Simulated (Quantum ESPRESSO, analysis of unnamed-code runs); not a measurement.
## V_Si (Si site 2) in SiC (P6_3mc): configuration coordinates (0/−1) (Quantum ESPRESSO)

How strongly does a change of charge (0/−1) at V_Si (Si site 2) couple to the lattice of SiC (P6_3mc)? Model: a cell of 96 host atoms with 1 Si taken out.

Method: Quantum ESPRESSO plane-wave DFT, PBE, GBRV 1.5 PBE potentials; two charge states of a defect supercell and the line between their minima, in Quantum ESPRESSO 7.5.

Most raw output is cut from this account.

### 1. Starting point

The cell holds 95 atoms: 47 Si and 48 C. Its edges and angles: a = 10.714 Å, b = 10.714 Å, c = 10.126 Å, α = 90.0°, β = 90.0°, γ = 120.0°. It derives from SiC. Nearest the centre at fractional (0.667, 0.500, 0.750): C94 at 1.89 Å, C87 at 1.89 Å, C65 at 1.91 Å, C89 at 1.91 Å, Si79 at 3.06 Å, Si83 at 3.07 Å, Si57 at 3.09 Å, Si50 at 3.09 Å.

The host's cell was relaxed beforehand at this level; the supercell's shortest repeat is 10.1 Å, and it is sampled at the zone centre.

### 2. Relaxation at charge 0

Each charge is relaxed from slightly displaced atoms, without symmetry and at a held total moment; a net charge is offset by a uniform background.

File pw.in:

```
&CONTROL
  calculation = 'relax'
  prefix = 'pwscf'
  outdir = './tmp'
  pseudo_dir = './pseudo'
  tprnfor = .true.
  disk_io = 'low'
  nstep = 90
  forc_conv_thr = 0.00047
  etot_conv_thr = 0.0001
/
&SYSTEM
  ibrav = 0
  nat = 95
  ntyp = 2
  ecutwfc = 45
  ecutrho = 360
  nbnd = 199
  occupations = 'smearing'
  smearing = 'fd'
  degauss = 0.00073499
  nspin = 2
  starting_magnetization(1) = 0.125
  starting_magnetization(2) = 0.125
  tot_magnetization = 2
  nosym = .true.
/
&ELECTRONS
  conv_thr = 1d-07
  electron_maxstep = 100
  mixing_beta = 0.3
/
&IONS
  ion_dynamics = 'bfgs'
/
ATOMIC_SPECIES
Si    28.0850 si_pbe_v1.uspp.F.UPF
C     12.0110 c_pbe_v1.2.uspp.F.UPF
CELL_PARAMETERS angstrom
   9.2789680292    5.3572145587    0.0000000000
  -9.2789680292    5.3572145587    0.0000000000
   0.0000000000    0.0000000000   10.1255594707
ATOMIC_POSITIONS angstrom
Si     0.0000184523    0.0044811831    5.0571647986
Si    -1.5598535494    2.6717872175    5.0464021681
Si     1.5473968259    2.6987105080    5.0538937686
[... 5 atom lines left out ...]
Si     0.0023512821    3.5686723993    7.5553720477
[... 2 atom lines left out ...]
Si     1.5343621132    2.6945207587   10.1119195941
[... 4 atom lines left out ...]
C     -1.5561167278    2.7086135275    6.9707302941
C      1.5285053383    2.6797250228    6.9679467422
[... 5 atom lines left out ...]
C     -0.0119196197    3.5811799148    9.4673079601
Si    -4.6464315626    2.6771479754    5.0801320910
[... 5 atom lines left out ...]
Si    -6.1863408249    3.5815020789    7.5880254001
[... 2 atom lines left out ...]
Si    -4.6700139488    2.6740401262   10.1105337002
[... 5 atom lines left out ...]
C     -4.6523533618    2.6931882799    6.9621875871
[... 5 atom lines left out ...]
C     -6.1643530633    3.5704892899    9.4930855127
[... 3 atom lines left out ...]
Si     3.0906780292    5.3717033829    5.0614767353
[... 4 atom lines left out ...]
Si     3.1140984415    3.5496659990    7.5899956156
[... 1 atom line left out ...]
Si     4.6391323716    6.2511552705    7.5818387713
[... 1 atom line left out ...]
Si     3.0763654309    5.3389730173   10.1440655921
[... 5 atom lines left out ...]
C      3.1074860498    5.3551039327    6.9674246561
[... 1 atom line left out ...]
C      1.5396603913    4.4870700692    4.4157370817
[... 2 atom lines left out ...]
C      3.0676592848    3.5837296994    9.4819690706
[... 1 atom line left out ...]
C      4.6078343236    6.2539731281    9.4978600452
Si    -0.0036870461    5.3577925801    5.0483691323
Si    -1.5691970879    8.0333220152    5.0467012360
Si     1.5218424520    8.0434070541    5.0603558870
[... 3 atom lines left out ...]
Si    -1.5161172413    6.2291918071    7.6064419790
Si    -0.0013423037    8.9284804762    7.5713754860
Si    -0.0069029072    5.3683625176   10.1227954387
Si    -1.5452788563    8.0314610878   10.1413511605
Si     1.5461725833    8.0028156029   10.1136515260
[... 3 atom lines left out ...]
C      0.0007199886    5.3564126318    6.9598724024
C     -1.5344135871    8.0441103474    6.9625319689
C      1.5308516465    8.0434884695    6.9490326923
[... 1 atom line left out ...]
C     -0.0001103901    7.1230830705    4.4602655522
C      3.1148954294    7.1359989974    4.4460117950
C     -1.5408145150    6.2108802509    9.5009502271
C      1.5455745255    6.2513319031    9.4810411330
C     -0.0040401899    8.9260170407    9.5150156701
K_POINTS gamma
```

Run with:

```
OMP_NUM_THREADS=1 mpirun -n 4 pw.x -in pw.in > pw.out
```

Elapsed: 29 min, on 4 MPI ranks of Arm Neoverse V2, shared host; peak memory 2.8 GiB.

The steps of the relaxation:

| step | energy less that of the first step (eV) |
| --- | --- |
| 0 | 0.0000 |
| 1 | -0.9993 |
| 2 | -1.2414 |
| 3 | -1.3375 |
| 4 | -1.4106 |
| 5 | -1.4373 |
| 6 | -1.4510 |
| 7 | -1.4570 |
| 8 | -1.4600 |
| 9 | -1.4612 |
| 10 | -1.4619 |
| 11 | -1.4622 |

The atoms that moved most (Å):

| atom | dx | dy | dz | length |
| --- | --- | --- | --- | --- |
| C94 | -0.012 | -0.009 | 0.203 | 0.203 |
| C65 | 0.130 | -0.099 | -0.080 | 0.182 |
| C89 | 0.000 | 0.170 | -0.063 | 0.181 |
| C87 | -0.149 | -0.084 | -0.059 | 0.181 |
| Si9 | 0.016 | -0.008 | 0.052 | 0.055 |
| Si79 | -0.032 | 0.043 | 0.001 | 0.054 |
| C84 | 0.018 | 0.042 | 0.012 | 0.048 |
| Si7 | 0.025 | 0.022 | 0.033 | 0.047 |

Levels next to the filling edge at the end (bands from 1, the run's own zero):

| spin | band | energy (eV) | filled by count |
| --- | --- | --- | --- |
| up | 187 | 8.829 | yes |
| up | 188 | 8.932 | yes |
| up | 189 | 9.015 | yes |
| up | 190 | 9.285 | yes |
| up | 191 | 9.372 | yes |
| up | 192 | 9.977 | no |
| up | 193 | 11.379 | no |
| up | 194 | 11.440 | no |
| up | 195 | 11.450 | no |
| up | 196 | 11.642 | no |
| down | 185 | 8.537 | yes |
| down | 186 | 8.583 | yes |
| down | 187 | 8.987 | yes |
| down | 188 | 9.047 | yes |
| down | 189 | 9.053 | yes |
| down | 190 | 9.872 | no |
| down | 191 | 10.486 | no |
| down | 192 | 10.563 | no |
| down | 193 | 11.399 | no |
| down | 194 | 11.457 | no |

From the first step to the last the energy fell by 1.462 eV, and the largest move was 0.20 Å (C94).

### 3. Relaxation at charge −1

The state with one electron more starts from the ideal cell with other random displacements.

File pw.in:

```
&CONTROL
  calculation = 'relax'
  prefix = 'pwscf'
  outdir = './tmp'
  pseudo_dir = './pseudo'
  tprnfor = .true.
  disk_io = 'low'
  nstep = 90
  forc_conv_thr = 0.00047
  etot_conv_thr = 0.0001
/
&SYSTEM
  ibrav = 0
  nat = 95
  ntyp = 2
  ecutwfc = 45
  ecutrho = 360
  nbnd = 200
  occupations = 'smearing'
  smearing = 'fd'
  degauss = 0.00073499
  nspin = 2
  starting_magnetization(1) = 0.125
  starting_magnetization(2) = 0.125
  tot_magnetization = 3
  tot_charge = -1
  nosym = .true.
/
&ELECTRONS
  conv_thr = 1d-07
  electron_maxstep = 100
  mixing_beta = 0.3
/
&IONS
  ion_dynamics = 'bfgs'
/
ATOMIC_SPECIES
Si    28.0850 si_pbe_v1.uspp.F.UPF
C     12.0110 c_pbe_v1.2.uspp.F.UPF
CELL_PARAMETERS angstrom
   9.2789680292    5.3572145587    0.0000000000
  -9.2789680292    5.3572145587    0.0000000000
   0.0000000000    0.0000000000   10.1255594707
ATOMIC_POSITIONS angstrom
Si     0.0050164059   -0.0000833255    5.0842114164
Si    -1.5548233908    2.6727658248    5.0340255412
[... 54 atom lines left out ...]
Si     4.6231967865    6.2485526042    7.5939027709
[... 1 atom line left out ...]
Si     3.0671611618    5.3669869546   10.1078103697
[... 5 atom lines left out ...]
C      3.0654576034    5.3851326005    6.9544925130
[... 21 atom lines left out ...]
C     -0.0063647591    5.3516105038    6.9446483064
[... 1 atom line left out ...]
C      1.5284326305    8.0393556866    6.9614446818
[... 4 atom lines left out ...]
C      1.5495953782    6.2273688392    9.5052625635
C      0.0175420807    8.9438359946    9.5007024276
K_POINTS gamma
```

It took 22 min on 4 MPI ranks; peak memory 2.9 GiB.

Step by step:

| step | energy less that of the first step (eV) |
| --- | --- |
| 0 | 0.0000 |
| 1 | -0.9476 |
| 2 | -1.1724 |
| 3 | -1.2368 |
| 4 | -1.2863 |
| 5 | -1.3092 |
| 6 | -1.3167 |
| 7 | -1.3220 |
| 8 | -1.3234 |
| 9 | -1.3241 |
| 10 | -1.3244 |
| 11 | -1.3246 |

The atoms that moved most (Å):

| atom | dx | dy | dz | length |
| --- | --- | --- | --- | --- |
| C65 | 0.156 | -0.105 | -0.048 | 0.194 |
| C89 | 0.015 | 0.147 | -0.055 | 0.158 |
| C87 | -0.130 | -0.073 | -0.038 | 0.153 |
| C94 | -0.007 | 0.021 | 0.147 | 0.149 |
| Si31 | -0.040 | -0.019 | 0.011 | 0.045 |
| C71 | 0.038 | -0.009 | 0.016 | 0.042 |
| C44 | 0.002 | 0.017 | -0.038 | 0.041 |
| C42 | -0.015 | 0.031 | -0.020 | 0.040 |

Levels next to the filling edge at the end (bands from 1, the run's own zero):

| spin | band | energy (eV) | filled by count |
| --- | --- | --- | --- |
| up | 188 | 8.953 | yes |
| up | 189 | 8.953 | yes |
| up | 190 | 9.422 | yes |
| up | 191 | 9.525 | yes |
| up | 192 | 9.526 | yes |
| up | 193 | 11.351 | no |
| up | 194 | 11.397 | no |
| up | 195 | 11.397 | no |
| up | 196 | 11.629 | no |
| up | 197 | 11.629 | no |
| down | 185 | 8.539 | yes |
| down | 186 | 8.980 | yes |
| down | 187 | 9.043 | yes |
| down | 188 | 9.043 | yes |
| down | 189 | 9.076 | yes |
| down | 190 | 10.494 | no |
| down | 191 | 10.617 | no |
| down | 192 | 10.617 | no |
| down | 193 | 11.371 | no |
| down | 194 | 11.418 | no |

From the first step to the last the energy fell by 1.325 eV, and the largest move was 0.19 Å (C65).

### 4. Single points along the line

The straight line between the two minima reduces the change of structure to one coordinate; points past both ends test how harmonic the wells are.

R(λ) = R₀ + λ (R₁ − R₀), centre of mass held: λ = 0 is the minimum of charge −1, λ = 1 that of charge 0. One of the runs, charge 0 at λ = 0:

File pw.in:

```
&CONTROL
  calculation = 'scf'
  prefix = 'pwscf'
  outdir = './tmp'
  pseudo_dir = './pseudo'
  tprnfor = .true.
  disk_io = 'low'
/
&SYSTEM
  ibrav = 0
  nat = 95
  ntyp = 2
  ecutwfc = 45
  ecutrho = 360
  nbnd = 199
  occupations = 'smearing'
  smearing = 'fd'
  degauss = 0.00073499
  nspin = 2
  starting_magnetization(1) = 0.125
  starting_magnetization(2) = 0.125
  tot_magnetization = 2
  nosym = .true.
/
&ELECTRONS
  conv_thr = 1d-07
  electron_maxstep = 100
  mixing_beta = 0.3
  startingpot = 'file'
  startingwfc = 'file'
/
ATOMIC_SPECIES
Si    28.0850 si_pbe_v1.uspp.F.UPF
C     12.0110 c_pbe_v1.2.uspp.F.UPF
CELL_PARAMETERS angstrom
   9.2789680292    5.3572145587    0.0000000000
  -9.2789680292    5.3572145587    0.0000000000
   0.0000000000    0.0000000000   10.1255594707
ATOMIC_POSITIONS angstrom
Si    -0.0012182867   -0.0036009972    5.0681191528
Si    -1.5481322187    2.6808072713    5.0679960001
[... 54 atom lines left out ...]
Si     4.6225492060    6.2533251507    7.5921744756
[... 1 atom line left out ...]
Si     3.0860230276    5.3579207118   10.1025242636
[... 5 atom lines left out ...]
C      3.2214146734    5.2798645989    6.9067175285
[... 21 atom lines left out ...]
C     -0.1358795327    5.2790392023    6.9065936016
[... 1 atom line left out ...]
C      1.5436312076    8.1865013604    6.9069305445
[... 4 atom lines left out ...]
C      1.5429471631    6.2485724230    9.6523949827
C     -0.0076985687    8.9311046283    9.4972203536
K_POINTS gamma
```

Run time: 3.1 min. Hardware: 4 MPI ranks; peak memory 2.9 GiB; 12 min of CPU time.

Energies over each state's relaxed minimum (eV):

| λ | Q (amu½ Å) | charge 0 | charge −1 |
| --- | --- | --- | --- |
| -0.5 | -0.247 | 0.1933 | 0.0230 |
| 0 | 0.000 | 0.0860 | 0.0000 |
| 0.33 | 0.163 | 0.0385 | 0.0102 |
| 0.67 | 0.331 | 0.0091 | 0.0417 |
| 1 | 0.495 | 0.0000 | 0.0925 |
| 1.5 | 0.742 | 0.0227 | 0.2075 |

The 10 points took 25 min together.

### 5. Configuration-coordinate diagram

Each curve is fitted by a parabola E = ½ Ω² Q² through its minimum; S = relaxation energy / ħΩ.

ΔQ = 0.495 amu½ Å, ΔR = 0.108 Å, modal mass 20.9 amu.

| state | ħΩ (meV) | relaxation energy (eV) | S | largest miss (meV) |
| --- | --- | --- | --- | --- |
| charge 0 | 54.2 | 0.086 | 1.59 | 1.2 |
| charge −1 | 56.2 | 0.093 | 1.65 | 0.2 |

### 6. What came out

| Quantity | Value |
| --- | --- |
| ΔQ | 0.49 amu½ Å |
| relaxation energy of charge 0 | 0.09 eV |
| relaxation energy of charge minus 1 | 0.09 eV |
| Huang–Rhys factor of charge minus 1 | 1.6 |

The change of charge moves the atoms by ΔQ = 0.49 amu½ Å, and the cell's lattice takes up 0.09 eV (charge 0) and 0.09 eV (charge −1). From the minimum of charge −1 to that of charge 0 the largest moves are 0.03 to 0.04 Å, by 3 C and 2 Si atoms, 2.1 to 3.1 Å from the defect's centre. These are differences at fixed charge from uncorrected cell energies; ions beyond the cell can't answer, so in an ionic host they are too small. A state holds opposite spins on neighbouring atoms (absolute moment well over the net one), so it is no pure spin state, and other spins weren't tried. No level is placed here, since that needs the host's edges and a correction. The runs told in this session's steps took 75 min of wall time together, on 4 MPI ranks. Limits: one start from small random displacements, which can miss a deeper distorted minimum; one cell of 95 atoms at the zone centre, images 10.1 Å apart; that one point can miss the host's band edges, so a level near an edge may be bound by the sampling alone; PBE makes the gap too small and tends to spread out bound carriers.

[Logs are printed without paths, hosts, clocks, repeated set-up lines and the standing remarks that a program may print on its own settings, such as how far it seeks lower states.]

[Hosts, paths, dates, database ids (printed as entryN), source tags and the programs' standing remarks are cut or masked in the printed files.]
